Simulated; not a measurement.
Computed results, one entry a study.

**Gap series from Cu(111) / 4.75 Å vacuum / Cu(111)**

The cell holds 24 atoms: 24 Cu. Its edges and angles: a = 2.556 Å, b = 2.556 Å, c = 64.666 Å, α = 90.0°, β = 90.0°, γ = 120.0°. It derives from Cu. Regions: left lead, 12 atoms (12 Cu); right lead, 12 atoms (12 Cu). Vacuum lies along c.

```
method                                        : plane-wave DFT, PBEsol, PAW files; density and current solved under bias between two reservoirs (Landauer), atoms on ideal sites
program                                       : unnamed code
settings of one run                           : cutoff 420 eV, 9×9×1 k-mesh, Fermi-Dirac occupations, smearing width 0.1 eV, left face Cu(111), right face Cu(111), gap 4.75 A, plane to plane
cost                                          : 3 runs, 8.4 min in all on 4 threads of Intel Xeon Platinum 8375C at 2.90GHz (Ice Lake), shared host (the runs of this entry)
notes                                         : The program’s warnings: xc potential rough in thin density.
I/V at 0.6 V, gap 3.25 Å                      : 0.3925 G0 per cell
I/V at 0.6 V, gap 4.75 Å                      : 0.03875 G0 per cell
I/V at 0.6 V, gap 6.5 Å                       : 9.04e-4 G0 per cell
decay constant β over all gaps                : 1.88 Å⁻¹
decay constant β between the two widest gaps  : 2.15 Å⁻¹
apparent barrier ħ²β²/8m from the widest gaps : 4.39 eV
```

Between the two widest gaps the current (at 0.6 V) falls by a factor of 8.6 per ångström (β = 2.1 Å⁻¹), an apparent barrier of 4.4 eV. The gaps are counted from plane to plane of nuclei.

[Logs are printed without paths, hosts, clocks, repeated set-up lines and the standing remarks that a program may print on its own settings, such as how far it seeks lower states.]

[Hosts, paths, dates, database ids (printed as entryN), source tags and the programs' standing remarks are cut or masked in the printed files.]
